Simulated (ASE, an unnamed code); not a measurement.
# A ladder of settings on C(100)/TiO2(101) interface (120 atoms), part 3 of 3

One fixed geometry of C(100)/TiO2(101) interface (120 atoms) is solved on a ladder of settings. A setting counts as converged where the r.m.s. difference of forces stays under 1 % of the r.m.s. force.

unnamed code; Kohn-Sham DFT, PBE, PAW (set soft_2), plane waves.

The cell: 72 C, 16 Ti and 32 O. The host structure and its lattice constant were typed by rule, without a check against the phase diagram. The main run has no spin polarisation.

So far. Step 7 (Γ point alone): Forces differ from the reference by 194 meV/Å r.m.s., 15 % of their size, far over a tolerance of 1 %; the energy by +22 meV/atom. The setting is coarser than the default on purpose. Step 8 (Functional RPBE): Forces differ from the reference by 65 meV/Å r.m.s., 4.9 % of their size.

### 9. Cutoff 250 eV

The basis is cut, and this run measures the price in accuracy. It goes from 420 to 250 eV.

This step: Kohn-Sham DFT, PBE, PAW (set soft_2), plane waves (unnamed code).

The input, input.yaml:

```yaml
crystal:
  lattice:
    - [10.2393, 0.0, 0.0]
    - [0.0, 7.57, 0.0]
    - [0.0, 0.0, 23.58071]
  atoms:
    [... the 120 atom lines of step 2 ...]
kpoints:
  mp_grid: { grid: [1, 2, 1] }
hamiltonian:
  xc: pbe
scf:
  occupations: { method: fermi_dirac, width: 0.05 }
output:
  forces: true
  populations: true
  dos:
    method: { smearing: { sigma: 0.15 } }
    de: 0.1
    projected:
      site_lists:
        C: [0, 1, 2, 3, 4, 5, 6, 7, 8, 9, 10, 11, 12, 13, 14, 15, 16, 17, 18, 19, 20, 21, 22, 23, 24, 25, 26, 27, 28, 29, 30, 31, 32, 33, 34, 35, 36, 37, 38, 39, 40, 41, 42, 43, 44, 45, 46, 47, 48, 49, 50, 51, 52, 53, 54, 55, 56, 57, 58, 59, 60, 61, 62, 63, 64, 65, 66, 67, 68, 69, 70, 71]
        O: [O]
        Ti: [Ti]
        TiO2: [72, 73, 74, 75, 76, 77, 78, 79, 80, 81, 82, 83, 84, 85, 86, 87, 88, 89, 90, 91, 92, 93, 94, 95, 96, 97, 98, 99, 100, 101, 102, 103, 104, 105, 106, 107, 108, 109, 110, 111, 112, 113, 114, 115, 116, 117, 118, 119]
  eigenvalues: true
basis:
  ecutwfc: "250 eV"
```

Command:

```
$ dft run input.yaml --threads 4 --pin off --max-ram 8192MiB --backend cpu --events-out ev --progress --plain --runs-dir out
```

Numbers of over 12 decimals in the logs are rounded to 6 here.

The log of the run:

```text
Warning: basis.ecutwfc = 250 eV is below the records' recommended 420 eV, and the density's cutoff is lower with it unless basis.ecutrho_ratio is high enough to keep the records' density cutoff: compare with a run at a higher cutoff
[...]
Crystal: 120 atoms, lattice volume = 1827.776 Å³
Basis set: ecut = 250 eV, 16457 PW (Γ), exchange–correlation on 108×80×250 points (8 copies of the dense FFT grid, shifted against one another)
Bands: 456, of which v1, the nominal top of the filled ones, is band 336 counted from 1 (335 counted from 0)
Symmetry: 1 space group operations
[...]
k-points: 2
[...]
SCF iter   1: F=—  HF=-76088.311814 eV  |F-HF|=—  |Δ(HF+E_count)|=         —  Δρ=4.02e-2  dr2=6.76e1  ethr=1.77e-3  ⟨swp⟩=7.0  Hψ=3868  notcnv=0  defer=183
[...]
SCF iter  21: F=-76084.007622 eV  HF=-76084.007622 eV  |F-HF|=1.33e-7  |Δ(HF+E_count)|=   1.04e-7  Δρ=1.81e-6  dr2=7.49e-8  ethr=1.49e-11  ⟨swp⟩=21.0  Hψ=4998  notcnv=0
SCF 1 converged in 21 iterations: F = -76084.007622 eV  dr2 = 7.49e-8
[...]
SCF converged after 21 iterations
Free energy (F): -76084.007622 eV
[...]
Internal energy: -76083.846104 eV  (E = F + TS)
E sigma→0 (E₀):  -76083.926863 eV
Entropy (-TS):   -0.161518 eV (-1.346 meV/atom)
Fermi energy:    2.860185 eV
[...]
--- Forces (eV/Å), atoms counted from 1 ---
  atom   1  C      1.00951902    -0.02560147     1.29609291
  atom   2  C     -1.18908765     0.64064848    -1.38389692
  atom   3  C     -0.13909520    -0.98285922     1.73559016
  atom   4  C     -0.66521594    -0.44355752    -0.78967158
  atom   5  C     -0.26843499    -0.00903946     1.67109156
  atom   6  C      0.19874366    -0.03227452    -3.07832467
  atom   7  C      0.82580018    -0.23161956     1.08075916
  atom   8  C      1.51519626     0.68680575    -2.10134303
  atom   9  C     -0.99493036    -0.74202501    -1.32467664
  atom  10  C      1.35302459     1.53933384    -0.29457118
  atom  11  C      0.35789615    -1.28970483     3.16630418
  atom  12  C     -1.31517885     0.63420724    -0.82749593
  atom  13  C     -0.29228648    -0.02196451     2.15763099
  atom  14  C     -1.03323256     1.59544085    -2.26732003
[...]
atom 119  O     -1.37578656     0.12255615     0.17212134
  atom 120  O     -1.22497725    -0.13228603     1.26866115
  max |Σ_I F_I| component: 7.81e-4 eV/Å
--- Band table (eV) ---
[...]
--- Löwdin populations: 120 sites ---
  site symbol       q [e]
     0      C      3.9935
     1      C      3.9659
     2      C      3.9621
[...]
119      O      6.6012
  spilling = 0.004168 (of n_electrons = 672.000000)
```

The job ended after 27 s (4 threads of Intel Xeon 6975P-C (Granite Rapids), shared host; peak memory 3.9 GiB).

The program notes that the cutoff lies under the one recommended for these potentials.

Forces differ from the reference by 207 meV/Å r.m.s., 16 % of their size, far over a tolerance of 1 %; the energy by +838 meV/atom. The setting is coarser than the default on purpose.

### 10. The ladder side by side

Each row is set against the plane-wave reference (Kohn-Sham DFT, PBE, PAW (set soft_2), plane waves; r.m.s. force component 1.31 eV/Å). Energies are set beside the reference only for runs with its functional, potentials and electron count. Times are for 4 threads of Intel Xeon 6975P-C (Granite Rapids), shared host. The reference's time includes ELF and grids, which some other runs skip.

```csv
run,"Δ force, r.m.s. (meV/Å)",share of r.m.s. force (%),Δ energy (meV/atom),cycles,time,host memory (GiB)
reference,-,-,-,21,55 s,5.1
k-mesh 2×3×1,34.1,2.60,-6.50,23,2.6 min,5.8
isolated slab (cell lengthened by the program),34.4,2.62,1.09,22,2.4 min,7.0
cutoff 500 eV,0.849,0.0647,-3.44,21,69 s,6.4
functional r2SCAN (500 eV),100.0,7.62,-,22,1.9 min,7.6
Γ point alone,194,14.8,22.1,22,23 s,2.7
functional RPBE,64.8,4.93,-,21,53 s,5.0
cutoff 250 eV,207,15.8,838,21,27 s,3.9
```

### 11. What the reference run shows

With the settings judged, the reference run is read for its physics.

Neighbours are counted within 1.85 Å (C-C), 1.73 Å (C-O), 2.64 Å (C-Ti), 2.64 Å (O-Ti).

Length of the force by element and coordination:

```csv
element,coordination,atoms,mean length of the force (eV/Å),spread,least,most
C,all,72,2.23,0.836,0.713,5.14
C,2,17,2.50,0.596,1.72,3.80
C,3,4,1.72,0.241,1.31,1.92
C,4,51,2.18,0.904,0.713,5.14
O,all,32,1.58,0.96,0.571,4.49
O,2,5,2.43,0.779,1.78,3.94
O,3,27,1.42,0.906,0.571,4.49
Ti,all,16,2.32,1.03,0.656,4.32
Ti,5,4,3.86,0.312,3.46,4.32
Ti,6,9,1.92,0.537,1.17,2.67
Ti,7,3,1.46,0.588,0.656,2.04
```

Intrinsic-atomic-orbital charges by element and coordination:

```csv
element,coordination,atoms,mean charge (e),spread,least,most
C,all,72,-0.0158,0.0713,-0.302,0.0972
C,2,17,-0.0592,0.0423,-0.162,0.0021
C,3,4,-0.255,0.0399,-0.302,-0.198
C,4,51,0.0174,0.0156,-0.0054,0.0972
O,all,32,-0.628,0.0817,-0.702,-0.416
O,2,5,-0.618,0.0957,-0.681,-0.427
O,3,27,-0.630,0.0787,-0.702,-0.416
Ti,all,16,1.33,0.036,1.28,1.40
Ti,5,4,1.39,0.008,1.38,1.40
Ti,6,9,1.31,0.0084,1.30,1.32
Ti,7,3,1.29,0.005,1.28,1.29
```

By region:

```csv
region,atoms,mean length of the force (eV/Å),net charge (e)
C,72,2.23,-1.14
TiO2,48,1.83,1.14
```

Density of states as counts of states in windows of 1 eV (from the Fermi level), total and the larger projections:

```csv
from (eV),to (eV),total,TiO2,C p,O p,Ti d,C s
-10,-9,14.0,0.6,8.8,0.4,0.1,4.4
-9,-8,14.6,2.0,10.1,1.6,0.2,2.4
-8,-7,27.1,3.2,20.6,2.5,0.5,3.2
-7,-6,44.7,26.6,16.0,19.1,6.0,1.9
-6,-5,66.8,38.4,25.0,28.3,9.0,3.1
-5,-4,61.4,39.8,19.7,31.1,7.5,1.5
-4,-3,44.7,30.7,13.0,25.9,3.9,0.7
-3,-2,44.7,35.6,8.6,32.2,2.8,0.2
-2,-1,30.1,8.7,19.0,7.4,1.1,2.1
-1,0,27.8,3.0,21.2,1.6,1.2,3.3
0,1,27.8,12.6,12.3,1.7,10.6,2.6
1,2,64.0,55.8,6.4,7.2,47.4,0.9
2,3,47.6,32.8,12.5,7.5,24.1,1.2
3,4,24.1,18.0,4.6,3.5,12.9,0.7
4,5,34.1,26.0,5.5,6.9,16.8,0.9
```

The curve was stored every 0.10 eV, coarse against its broadening of 0.08 eV, so these counts are rough.

Between -26 and -10 eV lie 167 more states.

The stored curve holds about 543 of the 672 electrons; the rest, give or take the few that broadening carries across the Fermi level, lie in deeper levels below its range.

The levels nearest the highest filled one (over half full), pooled over k-points and spins:

```csv
level less the highest filled one (eV),occupation
-0.230,1.99
-0.201,1.98
-0.104,1.90
-0.0742,1.82
-0.0404,1.67
0,1.38
0.0697,0.713
0.0969,0.487
0.249,0.03
0.268,0.021
0.289,0.014
0.337,0.005
```

Planar average of the electrostatic potential energy along the normal, with the Fermi level as zero, after a running mean with a triangular window 4 Å wide at its base:

```csv
height (Å),potential energy (eV)
0.0,6.26
0.7,6.43
1.3,6.57
2.1,6.74
2.7,6.87
3.4,6.91
4.0,6.31
4.7,3.68
5.3,0.00
6.0,-5.39
6.6,-8.61
7.4,-10.76
8.1,-11.28
8.7,-11.31
9.4,-10.48
10.0,-8.87
10.8,-6.45
11.3,-5.40
12.1,-5.97
12.7,-6.60
13.4,-5.79
14.0,-4.10
14.7,-3.06
15.3,-4.08
16.1,-5.94
16.8,-5.62
17.4,-3.23
18.1,0.74
18.7,3.25
19.5,4.87
20.0,5.36
20.8,5.59
21.4,5.73
22.1,5.91
22.7,6.05
23.4,6.22
```

ELF in the ca plane at fractional y = 0.665, with atoms of C and Ti and O within 0.2 Å of it. It is the smooth field of the valence electrons, not physical close to the nuclei.

Ten even steps from '0' (0.00) to '9' (0.93), each cell a mean:
```
10036458731155552687400257752100000000000000
42012489864224325878613431110000000000000000
64100265246664127758636463012210000000000000
53001487358678315888335354367642000000000000
31024589647678312343114543788863100000000000
00146226415885256511454214856874100000000000
10035458621331552534878614788874100000000000
41013589876200355626857721357753100000000000
63000265268412234216888535531221000000000000
53001477477237764103664254462000000000000000
31024689863168687400110164562000000000000000
00146226510178787400001124430000000000000000
10035458642147885100047764200000000000000000
41013689888313431000168778631000000000000000
63000375279710000000168668730000000000000000
63001477589610000000158887410000000000000000
31024589876200122100014663100000000000000000
00146226520002577620000110000000000000000000
10035458631005888861000000000000000000000000
41012589877215866861000001000000000000000000
63100375279614788851000256531000000000000000
63001586389611346520002688874100000000000000
31024589776345531100004886886310000000000000
00146226421264451122003787875310000000000000
```
Columns run along c (16.0 Å, from fractional 0.32 to 1.00 of the cell), rows up along a (10.2 Å). Atoms in or near the plane, at fractional coordinates: C at (0.44, 0.62), C at (0.40, 0.75), C at (0.44, 0.37), C at (0.40, 0.50), C at (0.44, 0.12), C at (0.41, 0.25), C at (0.44, 0.87), C at (0.40, 0.00), Ti at (0.53, 0.00), Ti at (0.57, 0.71), O at (0.56, 0.18), O at (0.60, 0.89), O at (0.54, 0.53), O at (0.50, 0.82) and more.

Electrostatic potential energy in the ca plane at fractional y = 0.665, with atoms of C and Ti and O within 0.2 Å of it. With pseudopotentials it is smooth inside the atoms' cores, unlike the true potential.

Values in eV, 13 rows by 16 columns, each cell a mean:
```
-28  -9   3 -12 -20  -4 -24 -21 -13   1  -9   0   7   8   8   8
 -5 -52   0   2 -35 -32 -15  -1 -35 -15 -35  -7   8   9   8   9
-25  -9   3 -13 -24 -16 -30 -11  -7  -5 -25 -15 -13   9   9   9
-42  -4   3 -21 -26   3  -1 -33 -23 -22  -7 -11 -14   9   9   9
 -6 -45   1   2 -29 -21   3 -19 -11 -20 -14 -21   1   7   8   8
-13 -19   2  -5 -21  -7  -8 -20   5   6 -15 -36  -6   6   8   8
-51  -2   3 -27 -31   5  -5 -13   7   7  -3 -12   1   6   8   8
 -8 -32   2   0 -25 -13   7   7   8   7 -33  -3   6   8   8   8
 -8 -34   2   0 -25 -13   8   7   8   7  -9   5   8   8   8   9
-50  -4   3 -25 -32   6   8   0   6   7   7   8   9   9   9   9
-14 -19   2  -5 -20  -2   6 -35  -5   8   8   8   8   8   8   9
 -5 -46   1   1 -35 -19   0 -10   4   8   2  -5   7   8   8   8
-39  -4   3 -24 -29   0 -26 -24   4   7  -9 -27   7   7   8   8
```
Columns run along c (16.0 Å, from fractional 0.24 to 0.92 of the cell; values clipped at the 3rd and 97th percentile), rows up along a (10.2 Å). Atoms in or near the plane, at fractional coordinates: C at (0.26, 0.75), C at (0.44, 0.62), C at (0.29, 0.63), C at (0.40, 0.75), C at (0.25, 0.50), C at (0.44, 0.37), C at (0.29, 0.37), C at (0.40, 0.50), C at (0.26, 0.25), C at (0.44, 0.12), C at (0.29, 0.12), C at (0.41, 0.25), C at (0.25, 0.00), C at (0.44, 0.87) and more.

Mean intrinsic-atomic-orbital charges: C -0.02, O -0.63, Ti +1.33 e. By these charges the region 'TiO2' has given 1.1 e to 'C'; where the regions aren't neutral units, this includes their ionic charge. Within 0.4 eV of the Fermi level the largest share is C p (65 % of the projected weight). The potential slopes across the vacuum by 0.24 eV/Å: the slab bears a dipole, and with periodic images along the normal there is no flat vacuum level to read.

### 12. Structure statistics

These statistics describe the geometry on which the runs were made.

Normalised to the volume that the atoms fill. g(r), total and by pair (bins of 0.2 Å):

```csv
r (Å),total,C-C,C-O,C-Ti,O-O,O-Ti,Ti-Ti
1.40,0.14,0.22,0.18,0.00,0.00,0.00,0.00
1.60,2.85,7.90,0.07,0.00,0.00,0.00,0.00
1.80,0.09,0.00,0.06,0.00,0.00,0.94,0.00
2.00,1.30,0.00,0.05,0.00,0.00,18.00,0.00
2.20,0.03,0.00,0.11,0.00,0.00,0.00,0.00
2.40,0.88,1.46,0.19,0.25,3.52,0.00,0.00
2.60,2.65,7.04,0.19,0.22,0.26,0.00,0.00
2.80,0.51,0.18,0.21,0.09,5.05,0.00,0.00
3.00,2.65,5.57,0.25,0.32,4.88,0.00,9.23
3.20,0.12,0.00,0.22,0.18,0.08,0.00,0.67
3.40,0.13,0.03,0.27,0.22,0.00,0.00,0.00
3.60,0.92,2.09,0.25,0.20,0.73,0.00,0.00
3.80,1.32,1.35,0.30,0.37,3.27,4.87,5.50
4.00,0.76,1.46,0.30,0.32,0.78,0.43,0.00
4.20,0.67,0.07,0.37,0.23,0.00,6.84,0.00
4.40,1.71,3.98,0.33,0.34,0.53,1.09,0.00
4.60,1.07,2.20,0.35,0.48,1.08,0.19,0.00
4.80,0.74,0.31,0.43,0.50,2.58,1.85,5.15
5.00,0.63,1.12,0.47,0.35,0.20,0.00,0.41
5.20,0.90,1.83,0.37,0.41,0.74,0.00,0.00
5.40,1.08,1.06,0.41,0.32,4.79,0.66,7.01
5.60,0.97,1.71,0.39,0.38,0.72,1.63,0.11
5.80,0.81,1.27,0.54,0.41,0.26,1.43,0.00
6.00,0.53,0.24,0.45,0.54,1.67,1.41,0.09
6.20,0.48,0.39,0.49,0.44,0.84,0.37,1.65
6.40,0.84,1.59,0.57,0.47,0.08,0.00,0.00
6.60,0.98,0.94,0.59,0.62,1.36,3.71,0.00
6.80,1.18,2.16,0.58,0.70,0.49,1.01,0.00
```

Bonds by pair of elements; cutoffs follow the first minimum of g(r), held within bounds set by covalent radii, and pairs that aren't listed don't count as bonded:

```csv
pair A-B,cutoff (Å),bonds,mean length (Å),spread (Å),shortest (Å),B about A,A about B
C-C,1.85,120,1.55,0.03,1.46,3.33,3.33
C-O,1.73,3,1.51,0.111,1.42,0.042,0.094
C-Ti,2.64,7,2.48,0.088,2.36,0.097,0.438
O-Ti,2.64,88,1.95,0.036,1.88,2.75,5.5
```

How many atoms have how many bonded neighbours:

```csv
element,mean,2,3,4,5,6,7
C,3.47,17,4,51,0,0,0
O,2.84,5,27,0,0,0,0
Ti,5.94,0,0,0,4,9,3
```

By these cutoffs 71 % of C atoms have 4, 84 % of O atoms have 3 and 56 % of Ti atoms have 6 bonded neighbours.

A closer look about O118, picked at random: 10 atoms, nearest first, numbered in the order of the input, with positions taken from that point.

```csv
atom,x,y,z,distance (Å),bonds,intrinsic-atomic-orbital charge (e),Fx,Fy,Fz (eV/Å)
O118,0.00,0.00,0.00,0.00,3,-0.68,0.82,0.24,0.32
Ti85,-0.30,-1.87,-0.15,1.90,6,1.31,-2.00,-0.39,1.50
Ti109,-0.34,1.90,-0.12,1.94,6,1.31,-1.42,0.20,0.94
Ti111,1.86,0.00,0.73,1.99,5,1.39,4.08,0.10,-1.43
O89,1.55,-1.88,0.54,2.50,3,-0.69,0.16,-0.12,1.07
O113,1.54,1.91,0.54,2.51,3,-0.69,0.21,-0.51,1.15
O116,-1.40,1.90,1.44,2.77,2,-0.65,-1.80,-0.08,-0.65
O92,-1.40,-1.91,1.43,2.77,2,-0.68,-1.57,0.03,-0.86
O104,0.01,1.88,-2.06,2.79,3,-0.67,0.46,0.00,-0.87
O80,0.03,-1.91,-2.06,2.81,3,-0.69,-0.33,0.05,-0.77
```

The column of bonds counts only the pairs C-C within 1.85 Å, C-O within 1.73 Å, C-Ti within 2.64 Å, O-Ti within 2.64 Å; other neighbours, such as metal atoms beside each other in a compound, aren't counted, and periodic images can show an atom twice.

### 13. Results

| Property | Result |
| --- | --- |
| free energy per atom | -634.8710 eV/atom |
| r.m.s. force component | 1.313 eV/Å |
| wall time of the 8 DFT runs | 11 min |

What this shows: Tightening the reference moves its forces by 0.065 % with a cutoff of 500 eV, 2.6 % with the k-mesh 2×3×1 and 2.6 % with cutting off the images along the normal, so it isn't converged in k-sampling and the treatment of images. Of the other numerical variants, Γ point alone (15 %) and cutoff 250 eV (16 %) lie over 1 %. Among the changes of functional, dispersion, potentials or spin set against this reference, functional r2SCAN (500 eV) moves the forces most, by 100 meV/Å r.m.s. (7.6 %).

In the run with isolated slab (cell lengthened by the program): the potential stands 4.83 eV above the Fermi level over the upper face and 7.44 eV under the lower one: the slab bears a dipole, and each value reads the work function of its face. In the reference run: 6 levels are partly filled, by over 2 % (on the run's k-points): at this level the cell shows no clear gap. Levels of broken or missing bonds inside a gap of the host would look the same. With the cutoffs above, 71 % of C atoms have 4, 84 % of O atoms have 3 and 56 % of Ti atoms have 6 bonded neighbours.

**Limits.** The geometry was built by rule, was displaced at random and isn't relaxed at this level: its force components are 1.3 eV/Å r.m.s. The slab bears a dipole and has periodic images along its normal, so a spurious field crosses the vacuum.

[Logs are printed without paths, hosts, clocks, repeated set-up lines and the standing remarks that a program may print on its own settings, such as how far it seeks lower states.]

[Hosts, paths, dates, database ids (printed as entryN), source tags and the programs' standing remarks are cut or masked in the printed files.]
